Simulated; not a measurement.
# Calculated records

```xyz
8
Lattice="2.101 -4.820 0.000 2.101 4.820 0.000 0.000 0.000 7.020" Properties=species:S:1:pos:R:3 pbc="T T T" subject="AlZn2Cd: relaxing a made-up structure" method="DFT, r2SCAN, plane-wave PAW, files of the set soft_1, scalar-relativistic, no spin, cell and ions relaxed at zero pressure; PAW set soft_1 (and 1 further level or step)" program="unnamed code" settings_of_one_run="cutoff 500 eV, 7×7×4 k-mesh, Fermi-Dirac occupations, smearing width 0.05 eV, PAW set soft 1" cost="2 runs, 2.6 min in all on 4 threads of Arm Neoverse V1, shared host (the runs of this entry)" notes="Bands cross the Fermi level, so it is a metal or semimetal at this level." space_group_relaxed="Cmcm" conventional_cell="a = 4.202, b = 9.639, c = 7.020 Å; α = 90.0°, β = 90.0°, γ = 90.0°" volume_per_atom="17.77 Å³ (guess 15.72)"
Cd    2.101    4.278    1.755
Cd    2.101   -4.278    5.265
Zn    2.101   -1.248    3.963
Zn    2.101    1.248    3.057
Zn    2.101    1.248    0.453
Zn    2.101   -1.248    6.567
Al    2.101   -2.551    1.755
Al    2.101    2.551    5.265
```

[Logs are printed without paths, hosts, clocks, repeated set-up lines and the standing remarks that a program may print on its own settings, such as how far it seeks lower states.]

[Hosts, paths, dates, database ids (printed as entryN), source tags and the programs' standing remarks are cut or masked in the printed files.]
